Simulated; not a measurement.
Computed results, one entry a study.

## Os(0001) + 1 layer Re(0001) / 5.0 Å vacuum / Os(0001) under bias

The cell holds 25 atoms: 24 Os and 1 Re. Cell: a = 2.734 Å, b = 2.734 Å, c = 68.733 Å, α = 90.0°, β = 90.0°, γ = 120.0°. It derives from Os and Re. Regions: left lead, 13 atoms (12 Os and 1 Re); right lead, 12 atoms (12 Os). Vacuum lies along c.

```
method                    : plane-wave DFT, PBE, PAW files; density and current solved under bias between two reservoirs (Landauer), atoms on ideal sites; PAW set soft_1 (and 1 further level or step)
program                   : unnamed code
settings of one run       : cutoff 420 eV, 8×8×1 k-mesh, Fermi-Dirac occupations, smearing width 0.1 eV, lead face Os(0001), overlayer Re(0001), overlayer layers 1, gap 5 A, plane to plane, PAW set soft 1
cost                      : 1 run, 18 min in all on 4 threads of Arm Neoverse V1, shared host (the runs of this entry)
notes                     : The program’s warnings: xc potential rough in thin density. Spin-orbit coupling is left out, which matters for Os and Re.
conductance at 0 V        : 9.1e13 S/m²
current density at -1 V   : -8.58e13 A/m²
current density at -0.5 V : -4.29e13 A/m²
current density at 0.5 V  : 5.22e13 A/m²
current density at 1 V    : 1.05e14 A/m²
voltage drop at 1 V       : 0.926 V
```

The junction passes 1.0e14 A/m² at 1 V and has a conductance of 9.1e13 S/m² at 0 V. With 0.076 G0 per surface cell the junction lies between tunnelling and contact.

[Logs are printed without paths, hosts, clocks, repeated set-up lines and the standing remarks that a program may print on its own settings, such as how far it seeks lower states.]

[Hosts, paths, dates, database ids (printed as entryN), source tags and the programs' standing remarks are cut or masked in the printed files.]
